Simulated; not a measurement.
# The H-GeGe-H chair monolayer under a gate

Aim: charge, voltage and capacitance of the H-GeGe-H chair monolayer in a field-effect set-up.

Method: plane-wave DFT, PBE-D3(BJ), built-in PAW.

## (1) Starting point

The cell holds 4 atoms: 2 H and 2 Ge. Its edges and angles: a = 3.960 Å, b = 3.960 Å, c = 38.620 Å, α = 90.0°, β = 90.0°, γ = 120.0°. Vacuum lies along c.

## (2) Relaxation

The starting cell is a guess, so the in-plane lattice and the atoms are relaxed first, with the slab cut off from its images along the normal.

Input file input.yaml:

```yaml
crystal:
  lattice:
    - [3.96, 0.0, 0.0]
    - [-1.98, 3.429460599, 0.0]
    - [0.0, 0.0, 38.6199999984]
  atoms:
    - { symbol: H, position: [0.6666666667, 0.3333333333, 0.4505437597] }
    - { symbol: Ge, position: [0.6666666667, 0.3333333333, 0.4896426722] }
    - { symbol: Ge, position: [0.3333333333, 0.6666666667, 0.5103573278] }
    - { symbol: H, position: [0.3333333333, 0.6666666667, 0.5494562403] }
  periodic: [true, true, false]
kpoints:
  mp_grid: { grid: [12, 12, 1] }
hamiltonian:
  xc: pbe
  dispersion: d3bj
scf:
  occupations: { method: fermi_dirac, width: 0.05 }
  convergence: { dr2_threshold: 1.0e-09 }
relax:
  f_tol: 0.004
  max_steps: 90
  cell: {}
output:
  write_potential: true
  write_density: true
  volumetric_format: npy
```

Command:

```sh
$ dft run input.yaml --threads 4 --pin off --max-ram 8192MiB --backend cpu --events-out ev --progress --plain --runs-dir out
```

Numbers of over 12 decimals in the logs are rounded to 6 here.

Output:

```text
Warning: relax.cell: scf.convergence.dr2_threshold = 1e-9 eV is looser than the 2.09432417188e-10 eV advised for a relaxation that steers and ends on the stress (1e-10 eV for each atom of the cell: 4, times the square of relax.cell.stress_2d_tol = 0.05 N/m over 13.8 Å (the atoms' height at the walk's start and 5 Å past either face), 3.618e-2 GPa, over a crystal's default 0.05). What an SCF threshold leaves in a stress goes as its square root, and in the free energy as the threshold itself, and one threshold admits the most on a small cell: [figures from the program's tests cut] Set scf.convergence.dr2_threshold to 2.09432417188e-10 eV or tighter. [rest of the remark cut]
Engine: dft, x86_64-unknown-linux-gnu
Pseudopotentials: kind: paw
Pseudopotential: H, paw, valence charge 1, recommended cutoff 420 eV (normal), H.paw
Pseudopotential: Ge, paw, valence charge 14, recommended cutoff 420 eV (normal), Ge.paw
Functional definition: PBE
  parameter kappa = 0.804
  parameter beta = 0.066725
  exchange = pbe_x(kappa = kappa, mu = beta*pi^2/3)
  correlation = pbe_c(beta = beta)
Crystal: 4 atoms, lattice volume = 524.485 Å³
Basis set: ecut = 420 eV, 10365 PW (Γ), exchange–correlation on 54×54×540 points (8 copies of the dense FFT grid, shifted against one another)
Bands: 19, of which v1, the nominal top of the filled ones, is band 15 counted from 1 (14 counted from 0)
Symmetry: 12 space group operations
Space group: P-3m1 (ITA 164), of the structure as read, at distance tolerance 8.1e-5 Å
k-points: 19 of 144
Non-local potential: H, projectors of the file, l = 0: 2, l = 1: 1
Non-local potential: Ge, projectors of the file, l = 0: 2, l = 1: 2, l = 2: 3, l = 3: 1
PAW form: soft (Blöchl's): semilocal exchange-correlation on the pseudo side does not see the compensation charge
PAW one-centre angular grid: H, 110 points (default); XC on 64 Gauss nodes
PAW one-centre angular grid: Ge, 590 points (default); XC on 64 Gauss nodes
Initial density: superposition of atomic densities (neutral atoms: chi_scale 0, normalization atom), corrected by the library's trained network
Initial wavefunctions: pseudopotential atomic-orbital guess
Functional: x = pbe(κ = 0.804, μ = 0.219515), c = pbe(β = 0.066725)
SCF iter   1: F=—  HF=-8621.599801 eV  |F-HF|=—  |Δ(HF+E_count)|=         —  Δρ=5.60e-4  dr2=5.32e-3  ethr=1.77e-3  ⟨swp⟩=8.9  Hψ=2233  notcnv=0
preconditioner: auto → Resta (q_TF=auto, 1.694 Å⁻¹)  ε∞=1.3  [insulator: Δε(μ)=1.456 eV  Ē_g=9.332 eV  σ=0.050 eV  W_gap=1.00  n_scr=20 (ndim 8)  ℏωp=5.1 eV  f_vac=0.846  D(μ)=0.00/eV (n_scr^D=0)  ε∞_Penn≈1.3  vacuum switching on, ρ_ref=6.3e-3 e/Å³]
SCF iter   2: F=—  HF=-8621.597256 eV  |F-HF|=—  |Δ(HF+E_count)|=   2.55e-3  Δρ=3.40e-4  dr2=1.00e-3  ethr=1.77e-5  ⟨swp⟩=2.8  Hψ=916  notcnv=0
SCF iter   3: F=—  HF=-8621.597787 eV  |F-HF|=—  |Δ(HF+E_count)|=   5.31e-4  Δρ=1.05e-4  dr2=1.66e-4  ethr=3.35e-6  ⟨swp⟩=2.1  Hψ=697  notcnv=0
SCF iter   4: F=—  HF=-8621.598198 eV  |F-HF|=—  |Δ(HF+E_count)|=   4.11e-4  Δρ=4.03e-5  dr2=9.34e-6  ethr=5.52e-7  ⟨swp⟩=3.4  Hψ=755  notcnv=0
SCF iter   5: F=—  HF=-8621.598156 eV  |F-HF|=—  |Δ(HF+E_count)|=   4.15e-5  Δρ=7.14e-6  dr2=1.32e-7  ethr=3.11e-8  ⟨swp⟩=2.1  Hψ=691  notcnv=0
SCF iter   6: F=—  HF=-8621.598160 eV  |F-HF|=—  |Δ(HF+E_count)|=   4.14e-6  Δρ=1.66e-6  dr2=1.34e-8  ethr=4.39e-10  ⟨swp⟩=3.0  Hψ=763  notcnv=0
SCF iter   7: F=-8621.598160 eV  HF=-8621.598160 eV  |F-HF|=8.57e-9  |Δ(HF+E_count)|=   1.05e-7  Δρ=2.56e-7  dr2=2.88e-10  ethr=3.33e-12  ⟨swp⟩=9.7  Hψ=2890  notcnv=0
SCF 1 converged in 7 iterations: F = -8621.598160 eV  dr2 = 2.88e-10
  greatest PAW one-centre occupation: 0.998 electrons in one spin orbital (limit 2), on the Ge atom at site 2 (counted from 0), in its partial waves of l = 2
relax step   1: F+E_penalty+E_count = -8621.59816026 eV  Δ(F+E_penalty+E_count) = +0.000e0 eV  max|allowed force component| = 7.320e-1 eV/Å  Δτ_max = 0.0000 Å  P = +1.108 N/m  Ω = 524.485 Å³  fix = [c, alpha, beta]  reactions: c +0.000 N/m  (7 SCF iters, accepted)
Crystal: 4 atoms, lattice volume = 536.870 Å³
Basis set: ecut = 420 eV, 10569 PW (Γ), exchange–correlation on 54×54×540 points (8 copies of the dense FFT grid, shifted against one another)
Initial density: handed on by an earlier stage of this run
Initial wavefunctions: those handed on with the density
iter 1 solved again at ethr=2.24e-5 eV; its pass at ethr=3.10e-3 eV (dr2=6.72e-3 eV) is discarded
SCF iter   1: F=—  HF=-8621.637714 eV  |F-HF|=—  |Δ(HF+E_count)|=         —  Δρ=1.15e-3  dr2=6.75e-3  ethr=2.24e-5  ⟨swp⟩=2.1  Hψ=2332  notcnv=0
preconditioner: auto → Resta (q_TF=auto, 1.687 Å⁻¹)  ε∞=1.3  [insulator: Δε(μ)=1.232 eV  Ē_g=9.213 eV  σ=0.050 eV  W_gap=1.00  n_scr=20 (ndim 8)  ℏωp=5.1 eV  f_vac=0.850  D(μ)=0.00/eV (n_scr^D=0)  ε∞_Penn≈1.3  vacuum switching on, ρ_ref=6.2e-3 e/Å³]
SCF iter   2: F=—  HF=-8621.635918 eV  |F-HF|=—  |Δ(HF+E_count)|=   1.80e-3  Δρ=6.11e-4  dr2=1.16e-3  ethr=2.24e-5  ⟨swp⟩=2.1  Hψ=497  notcnv=0
SCF iter   3: F=—  HF=-8621.635680 eV  |F-HF|=—  |Δ(HF+E_count)|=   2.38e-4  Δρ=1.01e-4  dr2=8.56e-5  ethr=3.86e-6  ⟨swp⟩=3.0  Hψ=718  notcnv=0
SCF iter   4: F=—  HF=-8621.635556 eV  |F-HF|=—  |Δ(HF+E_count)|=   1.24e-4  Δρ=2.38e-5  dr2=1.84e-6  ethr=2.85e-7  ⟨swp⟩=2.4  Hψ=660  notcnv=0
SCF iter   5: F=—  HF=-8621.635559 eV  |F-HF|=—  |Δ(HF+E_count)|=   2.79e-6  Δρ=8.59e-6  dr2=2.07e-7  ethr=6.13e-9  ⟨swp⟩=2.5  Hψ=667  notcnv=0
SCF iter   6: F=—  HF=-8621.635560 eV  |F-HF|=—  |Δ(HF+E_count)|=   6.91e-7  Δρ=1.17e-6  dr2=6.41e-9  ethr=6.91e-10  ⟨swp⟩=2.3  Hψ=658  notcnv=0
SCF iter   7: F=-8621.635560 eV  HF=-8621.635560 eV  |F-HF|=2.75e-9  |Δ(HF+E_count)|=   1.14e-8  Δρ=1.56e-7  dr2=2.45e-10  ethr=3.33e-12  ⟨swp⟩=10.5  Hψ=2459  notcnv=0
SCF 2 converged in 7 iterations: F = -8621.635560 eV  dr2 = 2.45e-10
relax step   2: F+E_penalty+E_count = -8621.63555978 eV  Δ(F+E_penalty+E_count) = -3.740e-2 eV  max|allowed force component| = 1.915e-1 eV/Å  Δτ_max = 0.0321 Å  P = +0.679 N/m  Ω = 536.870 Å³  energy of the carried Pulay correction = -8.024e-4 eV  fix = [c, alpha, beta]  reactions: c +0.000 N/m  (7 SCF iters, accepted)
Crystal: 4 atoms, lattice volume = 546.855 Å³
Basis set: ecut = 420 eV, 10713 PW (Γ), exchange–correlation on 54×54×540 points (8 copies of the dense FFT grid, shifted against one another)
iter 1 solved again at ethr=2.12e-5 eV; its pass at ethr=3.10e-3 eV (dr2=6.36e-3 eV) is discarded
SCF iter   1: F=—  HF=-8621.643153 eV  |F-HF|=—  |Δ(HF+E_count)|=         —  Δρ=1.13e-3  dr2=6.27e-3  ethr=2.12e-5  ⟨swp⟩=1.8  Hψ=2297  notcnv=0
preconditioner: auto → Resta (q_TF=auto, 1.682 Å⁻¹)  ε∞=1.3  [insulator: Δε(μ)=1.102 eV  Ē_g=9.081 eV  σ=0.050 eV  W_gap=1.00  n_scr=20 (ndim 8)  ℏωp=5.0 eV  f_vac=0.848  D(μ)=0.00/eV (n_scr^D=0)  ε∞_Penn≈1.3  vacuum switching on, ρ_ref=6.0e-3 e/Å³]
SCF iter   2: F=—  HF=-8621.641604 eV  |F-HF|=—  |Δ(HF+E_count)|=   1.55e-3  Δρ=4.59e-4  dr2=7.59e-4  ethr=2.09e-5  ⟨swp⟩=2.4  Hψ=465  notcnv=0
SCF iter   3: F=—  HF=-8621.641522 eV  |F-HF|=—  |Δ(HF+E_count)|=   8.22e-5  Δρ=1.08e-4  dr2=3.88e-5  ethr=2.53e-6  ⟨swp⟩=3.3  Hψ=732  notcnv=0
SCF iter   4: F=—  HF=-8621.641426 eV  |F-HF|=—  |Δ(HF+E_count)|=   9.62e-5  Δρ=3.00e-5  dr2=2.61e-6  ethr=1.29e-7  ⟨swp⟩=2.2  Hψ=669  notcnv=0
SCF iter   5: F=—  HF=-8621.641430 eV  |F-HF|=—  |Δ(HF+E_count)|=   3.53e-6  Δρ=4.91e-6  dr2=1.21e-7  ethr=8.71e-9  ⟨swp⟩=2.4  Hψ=681  notcnv=0
SCF iter   6: F=—  HF=-8621.641430 eV  |F-HF|=—  |Δ(HF+E_count)|=   1.36e-7  Δρ=1.33e-6  dr2=8.71e-9  ethr=4.02e-10  ⟨swp⟩=2.2  Hψ=659  notcnv=0
SCF iter   7: F=-8621.641430 eV  HF=-8621.641430 eV  |F-HF|=8.44e-9  |Δ(HF+E_count)|=   7.58e-8  Δρ=1.72e-7  dr2=1.71e-10  ethr=3.33e-12  ⟨swp⟩=10.1  Hψ=2322  notcnv=0
SCF 3 converged in 7 iterations: F = -8621.641430 eV  dr2 = 1.71e-10
relax step   3: F+E_penalty+E_count = -8621.64142980 eV  Δ(F+E_penalty+E_count) = -5.870e-3 eV  max|allowed force component| = 7.953e-2 eV/Å  Δτ_max = 0.0302 Å  P = -0.123 N/m  Ω = 546.855 Å³  energy of the carried Pulay correction = -1.436e-3 eV  fix = [c, alpha, beta]  reactions: c -0.000 N/m  (7 SCF iters, accepted)
[...]
relax step   4: F+E_penalty+E_count = -8621.64309324 eV  Δ(F+E_penalty+E_count) = -1.663e-3 eV  max|allowed force component| = 9.263e-3 eV/Å  Δτ_max = 0.0137 Å  P = +0.000 N/m  Ω = 546.590 Å³  energy of the carried Pulay correction = -1.419e-3 eV  fix = [c, alpha, beta]  reactions: c +0.000 N/m  (7 SCF iters, accepted)
[...]
relax step   5: F+E_penalty+E_count = -8621.64310238 eV  Δ(F+E_penalty+E_count) = -9.146e-6 eV  max|allowed force component| = 1.714e-3 eV/Å  Δτ_max = 0.0004 Å  P = +0.003 N/m  Ω = 546.519 Å³  energy of the carried Pulay correction = -1.415e-3 eV  fix = [c, alpha, beta]  reactions: c +0.000 N/m  (4 SCF iters, accepted)
Basis set: ecut = 420 eV, 10713 PW (Γ), exchange–correlation on 60×60×540 points (8 copies of the dense FFT grid, shifted against one another)
Initial wavefunctions: pseudopotential atomic-orbital guess (no wavefunctions were taken with the density)
iter 1 solved again at ethr=6.12e-7 eV; its pass at ethr=3.10e-3 eV (dr2=1.84e-4 eV) is discarded
SCF iter   1: F=—  HF=-8621.613459 eV  |F-HF|=—  |Δ(HF+E_count)|=         —  Δρ=3.88e-4  dr2=3.58e-5  ethr=6.12e-7  ⟨swp⟩=4.2  Hψ=3467  notcnv=0
preconditioner: auto → Resta (q_TF=auto, 1.682 Å⁻¹)  ε∞=1.3  [insulator: Δε(μ)=1.104 eV  Ē_g=9.103 eV  σ=0.050 eV  W_gap=1.00  n_scr=20 (ndim 8)  ℏωp=5.0 eV  f_vac=0.847  D(μ)=0.00/eV (n_scr^D=0)  ε∞_Penn≈1.3  vacuum switching on, ρ_ref=6.0e-3 e/Å³]
SCF iter   2: F=—  HF=-8621.632733 eV  |F-HF|=—  |Δ(HF+E_count)|=   1.93e-2  Δρ=1.94e-4  dr2=6.99e-6  ethr=1.19e-7  ⟨swp⟩=2.8  Hψ=571  notcnv=0
SCF iter   3: F=—  HF=-8621.640759 eV  |F-HF|=—  |Δ(HF+E_count)|=   8.03e-3  Δρ=9.28e-5  dr2=2.95e-6  ethr=2.33e-8  ⟨swp⟩=3.0  Hψ=580  notcnv=0
SCF iter   4: F=—  HF=-8621.644502 eV  |F-HF|=—  |Δ(HF+E_count)|=   3.74e-3  Δρ=1.17e-5  dr2=2.15e-7  ethr=9.85e-9  ⟨swp⟩=3.2  Hψ=587  notcnv=0
SCF iter   5: F=—  HF=-8621.644637 eV  |F-HF|=—  |Δ(HF+E_count)|=   1.35e-4  Δρ=1.58e-6  dr2=8.15e-9  ethr=7.17e-10  ⟨swp⟩=3.1  Hψ=743  notcnv=0
SCF iter   6: F=-8621.644643 eV  HF=-8621.644643 eV  |F-HF|=2.38e-7  |Δ(HF+E_count)|=   5.32e-6  Δρ=3.46e-7  dr2=4.60e-10  ethr=3.33e-12  ⟨swp⟩=19.6  Hψ=3234  notcnv=0
SCF 6 converged in 6 iterations: F = -8621.644643 eV  dr2 = 4.60e-10
relax step   6: F+E_penalty+E_count = -8621.64464274 eV  Δ(F+E_penalty+E_count) = -1.540e-3 eV  max|allowed force component| = 2.177e-3 eV/Å  Δτ_max = 0.0000 Å  P = +0.012 N/m  Ω = 546.519 Å³  fix = [c, alpha, beta]  reactions: c +0.000 N/m  stress off target by 1.23e-2 N/m on what of the cell is left free  SCF on the basis re-selected at this cell (its energy is not comparable with the rows above)  (6 SCF iters)
basis re-selected at this cell: Δ(F+E_penalty+E_count) = -1.540e-3 eV, ΔP = +0.010 N/m vs the last step (what re-selecting the basis moved, of the pressure what is left beyond the Pulay correction that the steps carried, after the strain that the cell walked since its last selection, with what the two solves' SCF thresholds leave and, on support functions, any second-order correction that the steps lacked; it is no measure of the basis error at this ecutwfc). The dense FFT grid was sized anew with the basis: this SCF ran on 30×30×270 points, the steps before it on 27×27×270, so part of this shift can come from that change (see relax.cell in the input reference). [rest of the remark cut]
WARN: The output density's exchange-correlation potential varies sharply where the density is thin. Do not read a vacuum level from v_tot or v_xc, or from such a field of the output density. On a cell that repeats whose density bears no net charge and no dipole along the vacuum's axis use v_es (v_loc + v_h of the components); under efield.dipole_correction with no amplitude use v_es + v_field, which holds any externa [...]
SCF converged after 6 iterations
Free energy (F): -8621.644643 eV
Harris-Foulkes:  -8621.644643 eV  (|F-HF|=2.38e-7)
Internal energy: -8621.644642 eV  (E = F + TS)
E sigma→0 (E₀):  -8621.644643 eV
Entropy (-TS):   -0.000000 eV (-0.000 meV/atom)
Fermi energy:    -4.317316 eV
--- Per-component energies (eV) ---
  E_band       = -673.084035
  E_kinetic    = 248.390252
  E_local      = -55639.810189  (includes V_loc(G=0)·N_el)
  E_nonlocal   = 841.717369
  E_hartree    = 27328.822751
  E_xc         = -167.915809
  E_vxc        = -150.790993  (∫ρ·V_xc dr)
  E_paw        = -4042.456186  (= ΣΔE_a)
  E_vpaw       = -630.235250  (= ΣTr[D̂ρ^β])
  E_aug_tail   = -0.002005  (compensation charges beyond the density's cutoff)
  E_ewald      = 22809.945584
  E_disp       = -0.336408  (pairwise vdW)
  E_smearing   = -0.000000  (= −TS)
  E_closure    = -0.000000  (closes the sum)
  Σ components = -8621.644643   (vs F -8621.644643, Δ=0.00e0)
--- Forces (eV/Å), atoms counted from 1 ---
  atom   1  H      0.00000000    -0.00000000     0.00183529
  atom   2  Ge     0.00000000     0.00000000    -0.00217677
  atom   3  Ge     0.00000000    -0.00000000     0.00217677
  atom   4  H     -0.00000000     0.00000000    -0.00183529
  max |Σ_I F_I| component: 3.61e-20 eV/Å
--- 2D stress c σ (N/m, compression-positive) ---
        0.012323      -0.000000      -0.000000
       -0.000000       0.012323      -0.000000
       -0.000000      -0.000000       0.000000
  P = ½ c Tr σ = 0.0123 N/m
--- Band table (eV; the first three rows and the last of 19) ---
  k-point 0: bands = [... 11 lower, -11.1336, -7.3954, -4.8938, -4.8938, -3.7816, -1.1172, -0.7431, -0.7431]
  k-point 1: bands = [... 11 lower, -11.1376, -7.3995, -5.7719, -5.0516, -2.9792, -1.0487, -0.9470, -0.4717]
  k-point 2: bands = [... 11 lower, -11.1789, -7.4252, -6.9063, -5.4137, -2.4462, -0.8797, -0.7391, 0.0840]
  k-point 18: bands = [... 11 lower, -13.3192, -8.1511, -7.9586, -7.9586, -0.5701, -0.3394, -0.3394, 1.9588]
  the weakly bound empty levels are not read free of the cell's end (no_gap_told)
--- Relaxed structure (5 steps of the walk, 5 accepted, 1 SCFs on fresh bases) ---
  F+E_penalty+E_count = -8621.64464274 eV   max|allowed force component| = 2.177e-3 eV/Å   (the final SCF, on the basis selected at the relaxed cell)
  cell:  # Å, volume = 546.5194 Å³
    - [4.042326, 0.0, 0]
    - [-2.021163, 3.500757, 0]
    - [0, 0, 38.6199999984]
  atoms:
    - { symbol: H, position: [0.666667, 0.333333, 0.450249] }
    - { symbol: Ge, position: [0.666667, 0.333333, 0.490392] }
    - { symbol: Ge, position: [0.333333, 0.666667, 0.509608] }
    - { symbol: H, position: [0.333333, 0.666667, 0.549751] }
```

The job ended after 43 s (4 threads of Intel Xeon at 2.50GHz (Skylake/Cascade Lake), shared host; peak memory 0.94 GiB; 2.6 min of CPU time).

Step by step:

```csv
step,energy less that of the first step (eV),largest force component (eV/Å),volume (Å³)
1,0.0000,0.7320,524.49
2,-0.0374,0.1915,536.87
3,-0.0433,0.0795,546.85
4,-0.0449,0.0093,546.59
5,-0.0449,0.0017,546.52
6*,-0.0465,0.0022,546.52
```

Relaxation steps marked * repeat the geometry before them on a plane-wave basis chosen anew for their cell, so energy and pressure can jump there.

Forces are held to the 12 operations that the run works with; a distortion that breaks them can't arise in this run.

```csv
cell as run,before,after,change
a (Å),3.960,4.042,+2.1 %
b (Å),3.960,4.042,+2.1 %
```

The atoms that moved most (Å, along periodic axes as changes of fractional coordinates times the final cell, across vacuum about the mean position):

```csv
atom,dx,dy,dz,length
Ge3,0.000,0.000,-0.029,0.029
Ge2,0.000,0.000,0.029,0.029
H4,0.000,0.000,0.011,0.011
H1,0.000,0.000,-0.011,0.011
```

The relaxed structure:

```xyz
4
Lattice="4.0423 0.0000 0.0000 -2.0212 3.5008 0.0000 0.0000 0.0000 38.6200" Properties=species:S:1:pos:R:3
H     2.0212    1.1669   17.3886
Ge    2.0212    1.1669   18.9389
Ge    0.0000    2.3338   19.6811
H     0.0000    2.3338   21.2314
```

The lattice constant a goes from 3.960 to 4.042 Å.

(Continued in part 2 of 4.)

[Logs are printed without paths, hosts, clocks, repeated set-up lines and the standing remarks that a program may print on its own settings, such as how far it seeks lower states.]

[Hosts, paths, dates, database ids (printed as entryN), source tags and the programs' standing remarks are cut or masked in the printed files.]

[Maps of the electrostatic potential energy from the program leave out the sawtooth potential of an applied field or a dipole correction, so their vacuum need not be flat; planar profiles and work functions include it.]
